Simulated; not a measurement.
# SnTe2 monolayer (2H): optical mode 6 A2'' against strain, fitted and tested on a withheld row

System: SnTe2 monolayer (2H), 1 Sn and 2 Te in the cell. From the study “SnTe2 monolayer (2H) under uniaxial strain along a, the zigzag direction, with the width clamped”.

Method: DFT PBE, scalar-relativistic, plane waves, PAW; PAW set soft_1. Settings shared by all rows: cutoff 420 eV. The width is clamped, so the contraction across the strain that a free sheet shows is left out. These are harmonic frequencies at zero temperature: anharmonic shifts, linewidths and thermal expansion are left out. Spin-orbit coupling is left out, which can matter for the heavy elements here. The starting cell was built on a prototype and not taken from a measurement. Only the zone centre was solved, so an instability at another wavevector cannot show here.

Optical modes are counted from below at rest and tracked from member to member by their patterns, and modes that stay within 0.3 cm⁻¹ of each other stand once; the cell is clamped and the atoms are relaxed; all runs use 12×12×1 k points and Methfessel-Paxton smearing of 0.2 eV.

Computed values, one withheld:

| strain (%) | optical mode 6 A2'' (cm⁻¹) |
| --- | --- |
| -3 | 113.36 |
| -2 | 110.72 |
| -1 | 108.30 |
| 0 | 105.41 |
| 1 | 101.93 |
| 2 | 98.44 |
| 3 | 95.44 |
| 4 | 92.60 |
| 5 | ? |

Fit the rows given and predict the optical mode 6 A2'' at strain = 5 %.

**Law.** A mode that keeps its pattern shifts smoothly with strain, linearly at first; a cubic holds the slope and its change. In symbols, ω = c0 + c1 x + c2 x² + c3 x³, x in %, with optical mode 6 A2'' in cm⁻¹.

**Fit.** Least squares on 8 rows gives c0 = 105.18, c1 = -3.2055, c2 = -0.093734 and c3 = 0.026616.

| strain (%) | computed | fit | computed − fit |
| --- | --- | --- | --- |
| -3 | 113.36 | 113.234 | 0.126 |
| -2 | 110.72 | 111.003 | -0.283 |
| -1 | 108.30 | 108.265 | 0.035 |
| 0 | 105.41 | 105.180 | 0.230 |
| 1 | 101.93 | 101.907 | 0.023 |
| 2 | 98.44 | 98.607 | -0.167 |
| 3 | 95.44 | 95.439 | 0.001 |
| 4 | 92.60 | 92.562 | 0.038 |

At zero strain the mode shifts by -3.21 cm⁻¹, or -3.05 %, for each percent of strain.

**Prediction.** At strain = 5 % the law predicts 90.136 cm⁻¹. The computed value is 89.58 cm⁻¹, 0.556 below the prediction (0.6 % of it). The row lies beyond the fitted rows, so this is an extrapolation. The miss is 3.7 times the rms residual of the fit, 0.150.

Measured cost of this study's runs, whether or not they are used above (PBE, SnTe2, 3 atoms, cutoff 420 eV), all on 4 threads of Arm Neoverse V1, shared host:

| run | k-mesh | runs | wall time |
| --- | --- | --- | --- |
| cell relaxation | 6×6×1 | 1 | 16 s |
| cell relaxation | 12×12×1 | 2 | 30 to 58 s each |
| DFPT phonons | 12×12×1 | 9 | 1.8 to 2.6 min each |
| relaxation of atoms | 12×12×1 | 8 | 48 to 64 s each |

[Hosts, paths, dates, database ids (printed as entryN), source tags and the programs' standing remarks are cut or masked in the printed files.]
